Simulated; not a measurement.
# Random alloy of the zinc-blende InAs-InSb line, x = 0.375 (64 atoms): geometry optimisation, part 2 of 3

How does random alloy of the zinc-blende InAs-InSb line, x = 0.375 (64 atoms) relax, and what do bonds, charges and levels look like afterwards?

Kohn-Sham DFT, PBE, PAW (set soft_2), plane waves.

The cell: 32 In, 20 As and 12 Sb. The host structure and its lattice constant were typed by rule, without a check against the phase diagram. Only the Γ point is sampled in the main run, in a cell whose shortest periodic width is 13 Å. No spin–orbit coupling is included.

So far. Step 3 (Cell and atoms relaxed): The relaxation changed the energy by -38.9 meV/atom, and atoms moved by 0.12 Å r.m.s., 0.22 Å at most.

## 4. Local order after relaxation

Bonds before and after, by the cutoffs listed below:

```
 pair  bonds before  bonds after  mean before (Å)  mean after (Å)  spread before (Å)  spread after (Å)
In-As            80           80            2.752           2.712              0.025             0.014
In-Sb            48           48            2.752           2.860              0.029             0.013
```

Density 5.29 g/cm³, 32.54 Å³ an atom.

Pair distribution functions g(r), in bins of 0.2 Å:

| r (Å) | total | In-In | In-As | In-Sb | As-As | As-Sb | Sb-Sb |
| --- | --- | --- | --- | --- | --- | --- | --- |
| 2.60 | 1.07 | 0.00 | 3.44 | 0.00 | 0.00 | 0.00 | 0.00 |
| 2.80 | 5.70 | 0.00 | 10.65 | 12.65 | 0.00 | 0.00 | 0.00 |
| 3.00 | 0.00 | 0.00 | 0.00 | 0.00 | 0.00 | 0.00 | 0.00 |
| 3.20 | 0.00 | 0.00 | 0.00 | 0.00 | 0.00 | 0.00 | 0.00 |
| 3.40 | 0.00 | 0.00 | 0.00 | 0.00 | 0.00 | 0.00 | 0.00 |
| 3.60 | 0.00 | 0.00 | 0.00 | 0.00 | 0.00 | 0.00 | 0.00 |
| 3.80 | 0.00 | 0.00 | 0.00 | 0.00 | 0.00 | 0.00 | 0.00 |
| 4.00 | 0.00 | 0.00 | 0.00 | 0.00 | 0.00 | 0.00 | 0.00 |
| 4.20 | 0.07 | 0.27 | 0.00 | 0.00 | 0.00 | 0.00 | 0.00 |
| 4.40 | 3.57 | 8.16 | 0.00 | 0.00 | 9.23 | 5.00 | 1.15 |
| 4.60 | 3.51 | 4.91 | 0.00 | 0.00 | 5.60 | 11.14 | 12.18 |
| 4.80 | 0.48 | 1.93 | 0.00 | 0.00 | 0.00 | 0.00 | 0.00 |
| 5.00 | 0.10 | 0.00 | 0.15 | 0.25 | 0.00 | 0.00 | 0.00 |
| 5.20 | 2.88 | 0.00 | 5.72 | 5.87 | 0.00 | 0.00 | 0.00 |
| 5.40 | 2.31 | 0.00 | 4.65 | 4.57 | 0.00 | 0.00 | 0.00 |
| 5.60 | 0.25 | 0.00 | 0.55 | 0.42 | 0.00 | 0.00 | 0.00 |
| 5.80 | 0.00 | 0.00 | 0.00 | 0.00 | 0.00 | 0.00 | 0.00 |
| 6.00 | 0.00 | 0.00 | 0.00 | 0.00 | 0.00 | 0.00 | 0.00 |
| 6.20 | 0.33 | 0.92 | 0.00 | 0.00 | 0.63 | 0.35 | 0.00 |
| 6.40 | 1.39 | 2.29 | 0.00 | 0.00 | 3.03 | 3.21 | 3.94 |
| 6.60 | 0.20 | 0.60 | 0.03 | 0.00 | 0.19 | 0.16 | 0.00 |
| 6.80 | 1.04 | 0.00 | 2.38 | 1.56 | 0.00 | 0.00 | 0.00 |
| 7.00 | 1.76 | 0.00 | 3.16 | 4.12 | 0.00 | 0.00 | 0.00 |
| 7.20 | 0.40 | 0.00 | 0.86 | 0.72 | 0.00 | 0.00 | 0.00 |
| 7.40 | 0.00 | 0.00 | 0.00 | 0.00 | 0.00 | 0.00 | 0.00 |
| 7.60 | 0.49 | 1.86 | 0.00 | 0.00 | 0.14 | 0.12 | 0.00 |
| 7.80 | 3.67 | 5.79 | 0.00 | 0.00 | 8.15 | 9.49 | 9.08 |

Bonds by pair of elements; cutoffs follow the first minimum of g(r), held within bounds set by covalent radii, and pairs that aren't listed don't count as bonded:

```csv
pair A-B,cutoff (Å),bonds,mean length (Å),spread (Å),shortest (Å),B about A,A about B
In-As,3.12,80,2.71,0.014,2.67,2.5,4
In-Sb,3.29,48,2.86,0.013,2.83,1.5,4
```

How many atoms have how many bonded neighbours:

```
element  mean   4
     As     4  20
     In     4  32
     Sb     4  12
```

Bond angles, per cent of each kind in bins of 5°:

```csv
angle (°),In-As-In,As-In-Sb,In-Sb-In,As-In-As,Sb-In-Sb
100–105,1.7,0.0,2.8,0.0,45.8
105–110,55.0,71.9,55.6,30.6,54.2
110–115,43.3,28.1,41.7,65.3,0.0
115–120,0.0,0.0,0.0,4.2,0.0
```

Bond angles (no mean is given where the spread exceeds 20°):

```csv
angle,count,mean (°),spread (°)
In-As-In,120,110,2.1
As-In-Sb,96,109,2.3
In-Sb-In,72,109,2.4
As-In-As,72,111,2
Sb-In-Sb,24,106,1.9
```

Rings of the network by King's shortest-path rule, up to 12 atoms, one path for each pair of neighbours; H, halogens, alkali and alkaline-earth atoms are left out, and the last column divides by all other atoms, bonded or not:

```
ring size (atoms)  rings  per network atom
                6    127              1.98
```

First main peaks of g(r), for some of the pairs, lie near 4.44 Å (In-In), 2.71 Å (In-As), 2.86 Å (In-Sb), 4.48 Å (As-As), 4.53 Å (As-Sb) and 4.55 Å (Sb-Sb). Counting bonds as in the table, all As atoms have 4, all In atoms have 4 and all Sb atoms have 4 bonded neighbours. The In-As-In angle averages 110° with a spread of 2°. All rings counted have 6 atoms.

## 5. Single point at the relaxed geometry

The electronic structure is read at the final geometry, in a run of its own.

The input, input.yaml:

```yaml
crystal:
  lattice:
    - [12.74925, -0.06536, 0.02422]
    - [-0.06536, 12.75844, 0.03854]
    - [0.02422, 0.03854, 12.80478]
  atoms:
    - { symbol: In, position: [0.00437, 0.99291, 0.00545] }
    - { symbol: As, position: [0.1219, 0.12481, 0.12362] }
    - { symbol: In, position: [0.99845, 0.25162, 0.23643] }
    - { symbol: Sb, position: [0.12393, 0.3754, 0.37632] }
    [... 54 atom lines left out ...]
    - { symbol: In, position: [0.49997, 0.7496, 0.73609] }
    - { symbol: Sb, position: [0.62824, 0.87102, 0.87568] }
    - { symbol: In, position: [0.74464, 0.50834, 0.75705] }
    - { symbol: As, position: [0.87463, 0.62471, 0.87609] }
    - { symbol: In, position: [0.75116, 0.74881, 0.49995] }
    - { symbol: As, position: [0.87845, 0.8683, 0.6236] }
kpoints:
  mp_grid: { grid: [1, 1, 1] }
hamiltonian:
  xc: pbe
scf:
  occupations: { method: fermi_dirac, width: 0.025 }
output:
  forces: true
  stress: true
  populations: true
  dos:
    method: { smearing: { sigma: 0.08 } }
    de: 0.05
    projected: { site_lists: { As: [As], In: [In], Sb: [Sb] } }
  eigenvalues: true
  write_density: true
  write_potential: true
  volumetric_format: npy
```

Started as:

```sh
> dft run input.yaml --threads 4 --pin off --max-ram 8192MiB --backend cpu --events-out ev --progress --plain --runs-dir out
```

Numbers of over 12 decimals in the logs are rounded to 6 here.

The program printed:

```text
[...]
Crystal: 64 atoms, lattice volume = 2082.751 Å³
Basis set: ecut = 420 eV, 40707 PW (Γ), exchange–correlation on 180×180×180 points (8 copies of the dense FFT grid, shifted against one another)
Bands: 538, of which v1, the nominal top of the filled ones, is band 448 counted from 1 (447 counted from 0)
Symmetry: 1 space group operations
[...]
k-points: 1
[...]
SCF iter   1: F=—  HF=-354075.621313 eV  |F-HF|=—  |Δ(HF+E_count)|=         —  Δρ=1.69e-3  dr2=1.21e-1  ethr=1.77e-3  ⟨swp⟩=6.0  Hψ=1937  notcnv=0  defer=37
[...]
SCF iter   8: F=-354075.536783 eV  HF=-354075.536783 eV  |F-HF|=4.44e-8  |Δ(HF+E_count)|=   3.26e-9  Δρ=1.16e-6  dr2=6.77e-8  ethr=1.12e-11  ⟨swp⟩=15.0  Hψ=4912  notcnv=0
SCF 1 converged in 8 iterations: F = -354075.536783 eV  dr2 = 6.77e-8
[...]
SCF converged after 8 iterations
Free energy (F): -354075.536783 eV
[...]
Internal energy: -354075.496095 eV  (E = F + TS)
E sigma→0 (E₀):  -354075.516439 eV
Entropy (-TS):   -0.040688 eV (-0.636 meV/atom)
Fermi energy:    6.727630 eV
[...]
--- Forces (eV/Å), atoms counted from 1 ---
  atom   1  In     0.00670704     0.00710209    -0.00571552
  atom   2  As    -0.00451911    -0.01065435     0.01264235
  atom   3  In     0.00005154     0.00773743    -0.02121151
  atom   4  Sb     0.00942829    -0.01781544     0.01747312
  atom   5  In    -0.00570569     0.02300122    -0.01154669
  atom   6  Sb     0.01159510    -0.02365801     0.01373377
  atom   7  In    -0.00255264     0.01710456    -0.00176745
  atom   8  As    -0.01029682    -0.01793706     0.00856779
  atom   9  In    -0.00432193     0.01607806    -0.00504312
  atom  10  As     0.00286966    -0.00809324     0.01182206
  atom  11  In     0.00035162     0.00708220    -0.01744856
  atom  12  As    -0.00167458    -0.00380164     0.01387608
  atom  13  In     0.00114876     0.01638271    -0.00014116
  atom  14  Sb     0.00881618    -0.02734938    -0.00895278
[...]
atom  63  In     0.00078906     0.00786985    -0.00183560
  atom  64  As    -0.00180040    -0.00577353     0.00252915
  max |Σ_I F_I| component: 5.28e-5 eV/Å
--- Stress (GPa, compression-positive) ---
        0.006255      -0.004460       0.007653
       -0.004460      -0.022082      -0.001209
        0.007653      -0.001209       0.016153
  P = ⅓ Tr σ = 0.0001 GPa (0.001 kbar)
--- Band table (eV) ---
[...]
--- Löwdin populations: 64 sites ---
  site symbol       q [e]
     0     In     12.7850
     1     As     15.2496
     2     In     12.8607
[...]
63     As     15.2512
  spilling = 0.001272 (of n_electrons = 896.000000)
```

Wall time 60 s (4 threads of Arm Neoverse V1, shared host); peak memory 3.2 GiB; 3.9 min of CPU time.

Numbers from this run:

```
free energy                             : -354075.5368 eV
free energy per atom                    : -5532.4303 eV/atom
SCF cycles                              : 8
pressure                                : 0.0001089 GPa
r.m.s. force component                  : 0.01108 eV/Å
longest force                           : 0.03526 eV/Å
Fermi energy                            : 6.728 eV
levels partly filled by over 2 per cent : 3
spilling of the projection              : 0.001272
```

Löwdin charges by element (they lack the spilled electrons, 0.018 e an atom on average):

| element | coordination | atoms | mean charge (e) | spread | least | most |
| --- | --- | --- | --- | --- | --- | --- |
| As | all | 20 | -0.251 | 0.0026 | -0.258 | -0.247 |
| In | all | 32 | 0.176 | 0.0678 | 0.0559 | 0.293 |
| Sb | all | 12 | 0.0422 | 0.0032 | 0.0354 | 0.0462 |

Charge against the make-up of the first shell:

| As neighbours of In | atoms | mean charge (e) |
| --- | --- | --- |
| 1 | 5 | 0.057 |
| 2 | 9 | 0.139 |
| 3 | 15 | 0.216 |
| 4 | 3 | 0.292 |

States in the cell by windows of 1 eV, zero at the Fermi level; the larger projections on atomic orbitals stand beside the total:

```
from (eV)  to (eV)  total  In p  As p  Sb p  In s  Sb s  As s
      -14      -12    0.0   0.0   0.0   0.0   0.0   0.0   0.0
      -12      -11    2.0   0.0   0.0   0.0   0.6   0.1   1.2
      -11      -10   33.6   6.0   0.3   0.2   3.6   0.6  21.8
      -10       -9   15.9   3.2   0.2   0.1   1.6   6.6   3.7
       -9       -8   12.5   2.8   0.1   0.1   0.7   8.0   0.6
       -8       -6    0.0   0.0   0.0   0.0   0.0   0.0   0.0
       -6       -5   27.0   1.3   7.6   3.9  13.7   0.1   0.2
       -5       -4   23.1   1.6   6.2   3.2   9.9   0.9   1.1
       -4       -3   11.9   0.2   3.4   1.4   4.8   0.9   1.1
       -3       -2   59.6  21.5  24.1  12.3   0.9   0.1   0.1
       -2       -1   40.3  10.3  21.7   7.9   0.0   0.0   0.0
       -1        0   30.5   6.4   9.5  12.3   1.3   0.2   0.5
        0        1    9.6   2.5   1.3   1.1   2.9   0.6   1.0
        1        2   32.1  10.7   5.5   3.5   7.8   0.6   1.8
        2        3   27.9  10.4   4.5   2.9   5.2   1.8   1.7
        3        4   21.9   7.4   5.5   3.0   4.4   0.0   0.0
```

Between -26 and -14 eV lie 320 more states.

The stored curve holds about 576 of the 896 electrons; the rest, give or take the few that broadening carries across the Fermi level, lie in deeper levels below its range.

The levels nearest the highest filled one (over half full), pooled over k-points and spins:

```
level less the highest filled one (eV)  occupation
                                -0.712           2
                                -0.673           2
                                -0.651           2
                                -0.606           2
                               -0.0293        1.94
                                     0        1.82
                                 0.107       0.244
                                 0.434           0
                                 0.515           0
                                 0.557           0
                                 0.840           0
                                  1.47           0
```

Valence density in the ac plane at fractional y = 0.121, with atoms of As and Sb within 0.2 Å of it. It is the smooth field of the valence electrons, not physical close to the nuclei.

Ten steps, logarithmic in the rise over the least value, from '0' (0 e/Å³) to '9' (21 e/Å³), each cell a mean:
```
000000000001111111000000000001122110
000000000012454321000000000012455321
000000000124798521000000000013798631
000000000123687421000000000013577521
000000000012233210000000000011233211
000000000001111000000000000001111100
001111110000000000001111110000000000
012455321000000000012454321000000000
013799621000000000124798521000000000
013688521000000000123687421000000000
011232210000000000012233210000000000
000011000000000000001111100000000000
000000000011111110000000000001111110
000000000012454321000000000012354321
000000000124798521000000000124798521
000000000123687421000000000113687521
000000000012233211000000000012333211
000000000001111100000000000001111100
001111110000000000001111110000000000
012354211000000000012455321000000000
124798521000000000013799621000000000
013697421000000000013587521000000000
012233210000000000011232210000000000
000111000000000000001111000000000000
```
Columns run along a (12.7 Å), rows up along c (12.8 Å). Atoms in or near the plane, at fractional coordinates: As at (0.12, 0.12), Sb at (0.37, 0.38), As at (0.13, 0.63), Sb at (0.37, 0.88), As at (0.63, 0.13), Sb at (0.87, 0.37), Sb at (0.62, 0.62), Sb at (0.88, 0.88).

Electrostatic potential energy in the ac plane at fractional y = 0.121, with atoms of As and Sb within 0.2 Å of it. With pseudopotentials it is smooth inside the atoms' cores, unlike the true potential.

Values in eV, 13 rows by 16 columns, each cell a mean:
```
  9  10  10  10   7  -4  -5   6   8  10  10  10   8  -4  -7   5
 10  10  10  10   2 -19 -19  -1  10  10  10  10   4 -18 -19  -4
  9  10  10  10   7  -4  -5   6  10  10  10  10   8  -2  -5   6
  9   5   4   8   9  10  10  10   9   3   2   8   9   9  10   9
  7  -2   2   1  10  10  11  10   3 -18 -19  -1  10  10  10  10
  8  -1  -2   5  10  10  10  10   6 -11 -13   3  10  10  10  10
  9   9  10   9   9   7   7   9   9   9   9   9   9   8   7   9
 10  10  10  10   5 -15 -17   1  10  10  10  10   5 -14 -16   1
 10  10  10  10   4 -15 -17   1  10  10  10  10   4 -15 -17   0
  9  10   9   8   8   7   6   9   9  10   9   9   9   6   6   8
  8  -2  -2   6  10  10  10  10   8  -2  -2   5  10  10  10  10
  5  -1   1   3  10  10  10  10   7  -3   2   1  10  10  10  10
  9   4   4   9  10  10  10   9   8   6   4   9  10  10  10   9
```
Columns run along a (12.7 Å; values clipped at the 3rd and 97th percentile), rows up along c (12.8 Å). Atoms in or near the plane, at fractional coordinates: As at (0.12, 0.12), Sb at (0.37, 0.38), As at (0.13, 0.63), Sb at (0.37, 0.88), As at (0.63, 0.13), Sb at (0.87, 0.37), Sb at (0.62, 0.62), Sb at (0.88, 0.88).

Mean Löwdin charges: As -0.25, In +0.18, Sb +0.04 e. Charges this small depend on the projection, at times even in sign. The charge on In changes by +0.078 e for each As neighbour that takes the place of another kind, on average.

The surroundings of In43, picked at random, nearest first, numbered as they follow in the input and with coordinates relative to it.

```csv
atom,x,y,z,distance (Å),bonds,Löwdin charge (e)
In43,0.00,0.00,0.00,0.00,4,0.14
As16,-1.63,1.46,-1.58,2.70,4,-0.25
As44,1.57,1.48,1.64,2.71,4,-0.25
Sb14,-1.64,-1.72,1.58,2.86,4,0.04
Sb42,1.55,-1.78,-1.64,2.88,4,0.05
In57,0.04,2.94,-3.15,4.31,4,0.21
In61,3.08,3.11,0.08,4.38,4,0.22
In15,-3.19,-0.17,-3.08,4.44,4,0.14
In49,0.05,3.01,3.26,4.44,4,0.22
In29,-3.31,2.98,-0.11,4.46,4,0.22
In39,3.12,-0.10,3.22,4.48,4,0.21
In33,0.12,-3.24,3.21,4.56,4,0.06
In47,3.12,-0.09,-3.34,4.57,4,0.06
In7,-3.27,-0.07,3.23,4.60,4,0.22
In13,-3.22,-3.43,-0.10,4.71,4,0.22
In45,3.32,-3.44,-0.15,4.78,4,0.06
In41,-0.01,-3.54,-3.29,4.83,4,0.14
```

The column of bonds counts only the pairs In-As within 3.12 Å, In-Sb within 3.29 Å; other neighbours, such as metal atoms beside each other in a compound, aren't counted, and periodic images can show an atom twice.

## 6. K-mesh 2×2×2

A denser mesh tests the sampling of the Brillouin zone.

input.yaml: that of step 5 with these lines changed.

```diff
@@ -8,3 +8,3 @@
 kpoints:
-  mp_grid: { grid: [1, 1, 1] }
+  mp_grid: { grid: [2, 2, 2] }
 hamiltonian:
@@ -22,4 +22 @@
   eigenvalues: true
-  write_density: true
-  write_potential: true
-  volumetric_format: npy
```

The program printed:

```text
[...]
Crystal: 64 atoms, lattice volume = 2082.751 Å³
Basis set: ecut = 420 eV, 40707 PW (Γ), exchange–correlation on 180×180×180 points (8 copies of the dense FFT grid, shifted against one another)
Bands: 538, of which v1, the nominal top of the filled ones, is band 448 counted from 1 (447 counted from 0)
Symmetry: 1 space group operations
[...]
k-points: 8
[...]
SCF iter   1: F=—  HF=-354079.426474 eV  |F-HF|=—  |Δ(HF+E_count)|=         —  Δρ=2.12e-3  dr2=2.27e-1  ethr=1.77e-3  ⟨swp⟩=6.4  Hψ=12623  notcnv=0  defer=415
[...]
SCF iter   9: F=—  HF=-354079.312284 eV  |F-HF|=—  |Δ(HF+E_count)|=   8.59e-7  Δρ=1.26e-6  dr2=2.66e-7  ethr=1.12e-11  ⟨swp⟩=45.4  Hψ=21754  notcnv=0
SCF iter  10: F=-354079.312284 eV  HF=-354079.312284 eV  |F-HF|=8.85e-9  |Δ(HF+E_count)|=   1.78e-8  Δρ=4.24e-7  dr2=6.78e-9  ethr=1.12e-11  ⟨swp⟩=2.4  Hψ=12338  notcnv=0
SCF 1 converged in 10 iterations: F = -354079.312284 eV  dr2 = 6.78e-9
[...]
SCF converged after 10 iterations
Free energy (F): -354079.312284 eV
[...]
Internal energy: -354079.307430 eV  (E = F + TS)
E sigma→0 (E₀):  -354079.309857 eV
Entropy (-TS):   -0.004854 eV (-0.076 meV/atom)
Fermi energy:    6.716487 eV
[...]
Σ components = -354079.312284   (vs F -354079.312284, Δ=0.00e0)
--- Forces (eV/Å), atoms counted from 1 ---
  atom   1  In    -0.04466457     0.04120073    -0.00376655
  atom   2  As     0.02641241     0.01413576    -0.03042095
  atom   3  In    -0.06199200    -0.07625038     0.11297728
  atom   4  Sb     0.10119943     0.01660631    -0.10029773
[...]
atom  64  As     0.05454237     0.01333207    -0.04237229
  max |Σ_I F_I| component: 6.81e-6 eV/Å
--- Stress (GPa, compression-positive) ---
       -0.563169       0.107621      -0.032836
        0.107621      -0.584657      -0.052631
       -0.032836      -0.052631      -0.678518
  P = ⅓ Tr σ = -0.6088 GPa (-6.088 kbar)
--- Band table (eV; the first three rows and the last of 8) ---
[...]
--- Löwdin populations: 64 sites ---
  site symbol       q [e]
     0     In     12.7943
     1     As     15.2344
     2     In     12.8738
[...]
63     As     15.2353
  spilling = 0.001291 (of n_electrons = 896.000000)
```

The job ended after 12 min (4 threads; peak memory 7.3 GiB).

The program notes that it cut back its work space to fit the memory limit.

Geometry and reference: those of the single point at the relaxed geometry.

Forces differ from those of the single point at the relaxed geometry by 60 meV/Å r.m.s.; the energy by -59 meV/atom and the pressure by -0.61 GPa. It took 12 min and 10 cycles; the reference's time can't be set against it, since the two runs asked for unlike analyses.

[end of part 2 of 3]

[Logs are printed without paths, hosts, clocks, repeated set-up lines and the standing remarks that a program may print on its own settings, such as how far it seeks lower states.]

[Hosts, paths, dates, database ids (printed as entryN), source tags and the programs' standing remarks are cut or masked in the printed files.]
